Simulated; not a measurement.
# The substitutional impurity F_N in AlN (F-43m) at charge −1

How does the lattice of AlN (F-43m) respond to F_N at charge −1, and which states lie at the filling edge? The model is a cell of 54 host atoms with 1 N taken out and 1 F put in.

Method: plane-wave PAW DFT, r2SCAN, HSE06 and PBE0; relaxation and single points of a defect supercell at fixed charge in a uniform background.

Most raw output is cut from this account.

**1. Starting point**

The cell holds 54 atoms: 27 Al, 26 N and 1 F. Cell: a = 9.269 Å, b = 9.269 Å, c = 9.269 Å, α = 60.0°, β = 60.0°, γ = 60.0°. It derives from AlN (space group F-43m). Nearest the centre at fractional (0.417, 0.417, 0.417): F28 at 0.00 Å, Al29 at 1.89 Å, Al45 at 1.89 Å, Al33 at 1.89 Å, Al27 at 1.89 Å, N30 at 3.09 Å, N24 at 3.09 Å, N12 at 3.09 Å. The cell carries charge −1.

Structure file:

```xyz
54
Lattice="0.0000 6.5542 6.5542 6.5542 0.0000 6.5542 6.5542 6.5542 0.0000" Properties=species:S:1:pos:R:3 pbc="T T T"
Al    0.0000    0.0000    0.0000
N     1.0924    1.0924    1.0924
Al    2.1847    2.1847    0.0000
N     3.2771    3.2771    1.0924
Al    4.3695    4.3695    0.0000
N     5.4618    5.4618    1.0924
Al    2.1847    0.0000    2.1847
N     3.2771    1.0924    3.2771
Al    4.3695    2.1847    2.1847
N     5.4618    3.2771    3.2771
Al    6.5542    4.3695    2.1847
N     7.6466    5.4618    3.2771
Al    4.3695    0.0000    4.3695
N     5.4618    1.0924    5.4618
Al    6.5542    2.1847    4.3695
N     7.6466    3.2771    5.4618
Al    8.7389    4.3695    4.3695
N     9.8313    5.4618    5.4618
Al    0.0000    2.1847    2.1847
N     1.0924    3.2771    3.2771
Al    2.1847    4.3695    2.1847
N     3.2771    5.4618    3.2771
Al    4.3695    6.5542    2.1847
N     5.4618    7.6466    3.2771
Al    2.1847    2.1847    4.3695
N     3.2771    3.2771    5.4618
Al    4.3695    4.3695    4.3695
F     5.4618    5.4618    5.4618
Al    6.5542    6.5542    4.3695
N     7.6466    7.6466    5.4618
Al    4.3695    2.1847    6.5542
N     5.4618    3.2771    7.6466
Al    6.5542    4.3695    6.5542
N     7.6466    5.4618    7.6466
Al    8.7389    6.5542    6.5542
N     9.8313    7.6466    7.6466
Al    0.0000    4.3695    4.3695
N     1.0924    5.4618    5.4618
Al    2.1847    6.5542    4.3695
N     3.2771    7.6466    5.4618
Al    4.3695    8.7389    4.3695
N     5.4618    9.8313    5.4618
Al    2.1847    4.3695    6.5542
N     3.2771    5.4618    7.6466
Al    4.3695    6.5542    6.5542
N     5.4618    7.6466    7.6466
Al    6.5542    8.7389    6.5542
N     7.6466    9.8313    7.6466
Al    4.3695    4.3695    8.7389
N     5.4618    5.4618    9.8313
Al    6.5542    6.5542    8.7389
N     7.6466    7.6466    9.8313
Al    8.7389    8.7389    8.7389
N     9.8313    9.8313    9.8313
```

The host's dielectric constants go in as inputs: 4.64 for the electrons alone, 8.51 with the ions, computed on the host (DFPT, PBEsol, on the r2SCAN cell), and a cell off the functional's own equilibrium shifts the ionic part.

The cell's shortest repeat is 9.3 Å.

Spin is on, and the cell's moment is fixed at 1 μB.

**2. Geometry, r2SCAN**

Random displacements of about 0.05 Å break the site symmetry at the start, so that the relaxation can reach a distorted minimum if there is one. Forces are taken at one point at (¼, ¼, ¼). The cell holds 1 electron more than the neutral one, with a uniform background that keeps it neutral on the whole. The electron count is odd, so at least one spin is unpaired; this run locks the moment at 1 μB.

Input file qm1_M1.relax/input.yaml:

```yaml
crystal:
  lattice:
    - [0.0, 2.18472995, 2.18472995]
    - [2.18472995, 0.0, 2.18472995]
    - [2.18472995, 2.18472995, 0.0]
  atoms:
    - { symbol: Al, position: [0.0, 0.0, 0.0] }
    - { symbol: "N", position: [0.25, 0.25, 0.25] }
  supercell: [3, 3, 3]
  defects: [{ substitution: { at: 27, symbol: F } }]
total_charge: -1
basis:
  ecutwfc: 500
  xc_grid: 2
hamiltonian:
  xc: r2scan
  pseudopotentials: { kind: paw, paw: { folder: soft_1 } }
kpoints:
  mp_grid: { grid: [1, 1, 1], shift: [0.25, 0.25, 0.25] }
magnetization:
  spin_polarized: true
  initial_magnetization: 1
  spin_locking: { lock_magnetization: hard }
scf:
  occupations: { method: fixed }
  max_iter: 80
output:
  forces: true
  charged_corrections:
    epsilon: 4.64
    static_epsilon: 8.51
    defect_position: [0.416667, 0.416667, 0.416667]
relax:
  f_tol: 0.02
  max_steps: 60
  random_displacement: { amplitude: 0.05, seed: 3288 }
checkpoint:
  write: "../qm1_M1.relax.run"
  compress: false
  write_wavefunctions: true
  write_every: 100000
```

Started as:

```sh
$ dft run input.yaml --threads 8 --pin off --max-ram 18841MiB --backend cpu --events-out ev --progress --plain --runs-dir out
```

The job ended after 3.1 min (8 threads of Arm Neoverse V2, shared host; peak memory 1.9 GiB).

Step by step:

| step | energy less that of the first step (eV) | largest force component (eV/Å) |
| --- | --- | --- |
| 1 | 0.0000 | 2.6396 |
| 2 | -1.4097 | 1.4267 |
| 3 | -2.5102 | 1.6184 |
| 4 | -2.9218 | 1.3304 |
| 5 | -3.0967 | 0.5392 |
| 6 | -3.1960 | 0.4393 |
| 7 | -3.2967 | 0.6375 |
| 8 | -3.4115 | 0.4496 |
| 9 | -3.4795 | 0.4831 |
| 10 | -3.5628 | 0.4901 |
| 11 | -3.6135 | 0.4210 |
| 12 | -3.6527 | 0.4454 |
| 13 | -3.7196 | 0.3777 |
| 14 | -3.7846 | 0.3238 |
| 15 | -3.8310 | 0.3446 |
| 16 | -3.7900 | 0.7208 |
| 17 | -3.8805 | 0.1744 |
| 18 | -3.8743 | 0.2161 |
| 19 | -3.8933 | 0.0544 |
| 20 | -3.8941 | 0.0458 |
| 21 | -3.8947 | 0.0134 |

Relaxation steps 16, 18 were tried and not accepted.

The atoms that moved most (Å, from the sites as typed, ahead of the random displacement, the mean shift of all atoms taken out):

| atom | dx | dy | dz | length |
| --- | --- | --- | --- | --- |
| F28 | 0.021 | 1.723 | 0.021 | 1.723 |
| Al45 | -0.009 | -0.031 | 0.147 | 0.150 |
| N46 | -0.008 | 0.030 | 0.135 | 0.139 |
| N30 | 0.124 | -0.027 | -0.039 | 0.133 |
| Al29 | 0.042 | 0.003 | -0.119 | 0.127 |
| Al33 | -0.111 | 0.051 | 0.020 | 0.124 |
| N40 | -0.103 | -0.040 | 0.045 | 0.119 |
| N24 | 0.010 | 0.006 | -0.114 | 0.114 |

The largest force component ends at 0.0134 eV/Å, within the tolerance of 0.02 eV/Å. The energy fell by 3.89 eV, counted from the randomly displaced start.

Neighbours of F28 at the end:

| atom | distance (Å) |
| --- | --- |
| Al29 | 1.776 |
| Al45 | 1.783 |
| Al47 | 2.084 |
| Al41 | 2.133 |
| N30 | 2.329 |
| N40 | 2.347 |
| N46 | 2.351 |
| N24 | 2.366 |

**3. Relaxing the atoms, HSE06**

A change of functional changes the forces, most of all where a carrier localises, so the structure is relaxed again under HSE06.

Input file qm1_M1.hrelax/input.yaml:

```yaml
crystal:
  checkpoint: "../qm1_M1.relax.run"
  host: checkpoint
total_charge: -1
basis:
  ecutwfc: 420
  xc_grid: 2
hamiltonian:
  xc: hse06
  pseudopotentials: { kind: paw, paw: { folder: soft_1 } }
kpoints:
  mp_grid: { grid: [1, 1, 1], shift: [0.25, 0.25, 0.25] }
magnetization:
  spin_polarized: true
  initial_magnetization: 1
  spin_locking: { lock_magnetization: hard }
scf:
  occupations: { method: fixed }
  max_iter: 80
output:
  forces: true
  charged_corrections:
    epsilon: 4.64
    static_epsilon: 8.51
    defect_position: [0.416667, 0.416667, 0.416667]
relax:
  f_tol: 0.03
  max_steps: 40
  escape_saddle: false
checkpoint:
  write: "../qm1_M1.hrelax.run"
  compress: false
  write_wavefunctions: true
  write_every: 100000
```

Wall time 4.5 min (8 threads); peak memory 2.1 GiB; 32 min of CPU time.

Relaxation path:

| step | energy less that of the first step (eV) | largest force component (eV/Å) |
| --- | --- | --- |
| 1 | 0.0000 | 0.0598 |
| 2 | -0.0007 | 0.0374 |
| 3 | -0.0010 | 0.0307 |
| 4 | -0.0013 | 0.0267 |

The atoms that moved most (Å):

| atom | dx | dy | dz | length |
| --- | --- | --- | --- | --- |
| Al29 | 0.007 | 0.008 | 0.000 | 0.011 |
| Al27 | -0.004 | -0.005 | -0.002 | 0.007 |
| F28 | 0.001 | -0.005 | 0.000 | 0.006 |

The largest force component ends at 0.0267 eV/Å, within the tolerance of 0.03 eV/Å. The energy fell by 0.00 eV.

Neighbours of F28 at the end:

| atom | distance (Å) |
| --- | --- |
| Al29 | 1.775 |
| Al45 | 1.784 |
| Al47 | 2.088 |
| Al41 | 2.135 |
| N30 | 2.329 |
| N40 | 2.347 |
| N46 | 2.352 |
| N24 | 2.365 |

**4. Levels and charges at this geometry**

Defect states can disperse in a cell of this size, so the energy is taken again at a 2×2×2 shifted mesh, on the relaxed structure. This run also reports how far each state near the gap is spread, and the spin density at the nuclei.

The sampling is now a 2×2×2 shifted mesh.

Input file qm1_M1.hyb/input.yaml:

```yaml
crystal:
  checkpoint: "../qm1_M1.hrelax.run"
  host: checkpoint
total_charge: -1
basis:
  ecutwfc: 420
  xc_grid: 2
hamiltonian:
  xc: hse06
  pseudopotentials: { kind: paw, paw: { folder: soft_1 } }
kpoints:
  mp_grid: { grid: [2, 2, 2], shift: [0.5, 0.5, 0.5] }
magnetization:
  spin_polarized: true
  initial_magnetization: 1
  spin_locking: { lock_magnetization: hard }
scf:
  occupations: { method: fixed }
  max_iter: 80
output:
  forces: true
  charged_corrections:
    epsilon: 4.64
    static_epsilon: 8.51
    defect_position: [0.416667, 0.416667, 0.416667]
  eigenvalues: true
  eigenstates: { localisation: true }
  populations: true
  efg: {}
  write_density: true
  write_potential: true
  volumetric_format: npy
checkpoint:
  read: "../qm1_M1.hrelax.run"
  write: "../qm1_M1.hyb.run"
  compress: false
  write_wavefunctions: false
  write_every: 100000
```

Run time: 6.3 min. Hardware: 8 threads; peak memory 8.1 GiB.

Under HSE06 at a 2×2×2 shifted mesh the largest force component on this structure is 0.23 eV/Å, so it isn't at rest in these settings.

From eigenstates.tsv, first k-point; energies on the run's zero. The participation number counts the atoms that a state is spread over, of 54; bands count from 0.

| spin | band | energy (eV) | occupation | participation | largest share on | share |
| --- | --- | --- | --- | --- | --- | --- |
| down | 103 | 5.704 | 1.00 | 26.6 | N24 | 0.07 |
| down | 104 | 5.759 | 1.00 | 28.1 | N22 | 0.07 |
| down | 105 | 5.798 | 1.00 | 27.0 | N40 | 0.09 |
| down | 106 | 5.966 | 1.00 | 26.7 | N40 | 0.07 |
| down | 107 | 6.007 | 1.00 | 29.1 | N40 | 0.07 |
| down | 108 | 7.517 | 1.00 | 9.1 | Al33 | 0.21 |
| down | 109 | 11.496 | 0.00 | 25.1 | Al33 | 0.12 |
| down | 110 | 11.773 | 0.00 | 30.1 | Al29 | 0.08 |
| down | 111 | 11.890 | 0.00 | 42.1 | Al27 | 0.07 |
| down | 112 | 11.936 | 0.00 | 46.3 | Al29 | 0.04 |
| down | 113 | 11.999 | 0.00 | 37.6 | Al45 | 0.07 |
| up | 104 | 5.742 | 1.00 | 27.4 | N40 | 0.07 |
| up | 105 | 5.784 | 1.00 | 27.3 | N40 | 0.09 |
| up | 106 | 5.954 | 1.00 | 26.3 | N40 | 0.08 |
| up | 107 | 5.996 | 1.00 | 28.9 | N40 | 0.07 |
| up | 108 | 7.123 | 1.00 | 10.7 | Al33 | 0.19 |
| up | 109 | 10.101 | 1.00 | 13.3 | Al45 | 0.14 |
| up | 110 | 11.562 | 0.00 | 29.0 | Al27 | 0.09 |
| up | 111 | 11.721 | 0.00 | 30.5 | Al29 | 0.09 |
| up | 112 | 11.892 | 0.00 | 39.8 | Al27 | 0.06 |
| up | 113 | 11.932 | 0.00 | 46.8 | Al17 | 0.03 |
| up | 114 | 12.375 | 0.00 | 41.6 | Al33 | 0.06 |

Under HSE06 at the first k-point of a 2×2×2 shifted mesh, the highest filled state is spin up, spread over 13 of 54 atoms, and the lowest empty one, 1.40 eV above it, is spin down, spread over 25 of 54 atoms.

Löwdin populations of the atoms near the centre, and their excess over far atoms of the same element, which can also hold differences between inequivalent host sites (the log counts sites from 0):

| atom | distance from the centre (Å) | electrons | excess |
| --- | --- | --- | --- |
| F28 | 1.72 | 7.452 | - |
| Al33 | 1.81 | 2.277 | 0.359 |
| Al27 | 1.84 | 2.258 | 0.340 |
| Al45 | 1.97 | 2.054 | 0.136 |
| Al29 | 2.00 | 2.012 | 0.094 |
| N16 | 3.05 | 6.022 | -0.018 |
| N26 | 3.06 | 6.027 | -0.013 |
| N22 | 3.09 | 6.028 | -0.012 |

The largest moments in the atoms' spheres: N44 0.03, N12 0.03, N32 0.02, N10 0.02, N34 0.02, N46 0.02 μB.

Isotropic hyperfine couplings from the contact spin densities (Fermi contact term with core polarisation, no dipolar part), the largest:

| atom | isotope | distance from the centre (Å) | contact spin density (e/Å³) | A (MHz) |
| --- | --- | --- | --- | --- |
| Al45 | 27Al | 1.97 | 0.936 | 161.7 |
| Al29 | 27Al | 2.00 | 0.700 | 121.0 |
| Al27 | 27Al | 1.84 | 0.618 | 106.7 |
| Al33 | 27Al | 1.81 | 0.378 | 65.3 |
| F28 | 19F | 1.72 | 0.0398 | 24.8 |
| N44 | 14N | 3.16 | 0.412 | 19.7 |
| Al7 | 27Al | 4.75 | 0.110 | 19.1 |
| N12 | 14N | 3.13 | 0.336 | 16.1 |
| N34 | 14N | 3.10 | 0.312 | 14.9 |
| Al21 | 27Al | 4.76 | 0.0842 | 14.5 |

Spin density in the ac plane at fractional y = 0.417, through the centre, with atoms of N within 0.45 Å of it.

Ten even steps from '0' (-1.55 × 1e-2 e/Å³) to '9' (7.75 × 1e-2 e/Å³), each cell a mean:
```
11111111111111111111222221
21111111111111111111122222
22111111111111111111112222
22111111111111111111111122
23111111111111111111111111
12442111111111111111111111
12783111111111111111111111
12342111111111111111111111
11111122211111111111111111
11112344321111111111111111
11112456532111111111111111
12112467642111111111221111
12421356642112211221222111
23562245531123432134332222
23353123320025763125422222
22122111100025996312321111
11111111100013797421111111
11111111110012465321111111
11111111111111233211111111
11111111111111111122111111
11111111110011111256311111
11111111111011111279411111
11111111111111111122321111
11111111111111111111332111
```
Columns run along a (9.3 Å), rows up along c (9.3 Å). Atoms in or near the plane, at fractional coordinates: N at (0.08, 0.08), N at (0.08, 0.41), N at (0.08, 0.75), N at (0.41, 0.09), N at (0.40, 0.76), N at (0.75, 0.07), N at (0.76, 0.41), N at (0.74, 0.75).

Electrostatic potential energy in the ac plane at fractional y = 0.417, through the centre, with atoms of N within 0.45 Å of it. With pseudopotentials it is smooth inside the atoms' cores, unlike the true potential.

Ten even steps from '_' (-40 eV) to '@' (11 eV), each cell a mean:
```
**##@@@@@@@@##******%%@@@@@@%%******##%%@@@@@@##****
**##%%@@@@@@%%##****##@@@@@@@@##******%%@@@@@@@@##**
##%%%%@@@@@@@@@@%%##%%@@@@@@@@@@%%####%%@@@@@@@@@@%%
####%%@@@@@@@@@@%%****%%@@@@@@@@@@%%##%%@@@@@@@@@@@@
==::--##@@@@@@@@##::..==%%@@@@@@@@**----**@@@@@@@@@@
++____--%%@@%%@@%%--____++@@@@@@@@##..__..##@@@@@@@@
##--__..**%%####%%##--..==%%%%####%%++..__++%%######
####**++##%%******##%%####%%##****####**==**%%##****
**##@@@@@@%%##******%%@@@@@@%%******##%%@@@@@@##****
**##%%@@@@@@%%##****%%@@@@@@%%##******%%@@@@@@%%##**
####%%@@@@@@@@@@%%%%%%@@@@@@@@%%######%%@@@@@@@@@@%%
%%##%%@@@@@@@@@@@@@@@@@@@@@@@@@@@@%%%%%%@@@@@@@@@@@@
++::--##@@@@@@@@@@@@@@@@@@@@@@@@@@%%++--++%%@@@@@@@@
++____::%%@@%%%%@@@@@@@@@@@@@@%%@@%%==____==%%@@@@@@
##--__..**%%######@@@@@@@@@@%%####%%**::__::##%%####
####**++##%%******##@@@@@@@@%%******####====####****
**##%%@@@@@@##******##@@@@@@%%****##**##@@@@@@%%****
****%%@@@@@@%%##****##@@@@@@@@##******##%%@@@@@@##**
####%%@@@@@@@@@@%%##%%@@@@@@@@@@%%##**##%%@@@@@@@@%%
%%##%%@@@@@@@@@@@@####@@@@@@@@@@@@%%%%%%@@@@@@@@@@@@
++::--##@@@@@@@@%%--..==%%@@@@@@@@%%====##@@@@@@@@@@
++____::%%@@%%%%%%==____==%%@@@@@@##::__..##@@@@@@@@
##--__..**%%########::__::##%%####%%++____--%%######
####**++##%%******####****%%##****####++--++%%##****
```
Columns run along a (9.3 Å; values clipped at the 3rd and 97th percentile), rows up along c (9.3 Å). Atoms in or near the plane, at fractional coordinates: N at (0.08, 0.08), N at (0.08, 0.41), N at (0.08, 0.75), N at (0.41, 0.09), N at (0.40, 0.76), N at (0.75, 0.07), N at (0.76, 0.41), N at (0.74, 0.75).

(Continued in part 2 of 2.)

[Logs are printed without paths, hosts, clocks, repeated set-up lines and the standing remarks that a program may print on its own settings, such as how far it seeks lower states.]

[Hosts, paths, dates, database ids (printed as entryN), source tags and the programs' standing remarks are cut or masked in the printed files.]

[A defect's name tells the site on which it was built; relaxed atoms can leave that site.]

[For some hosts the program warned that the k-mesh of the response run may be too coarse for force constants and the static dielectric constant; such warnings are not shown here.]
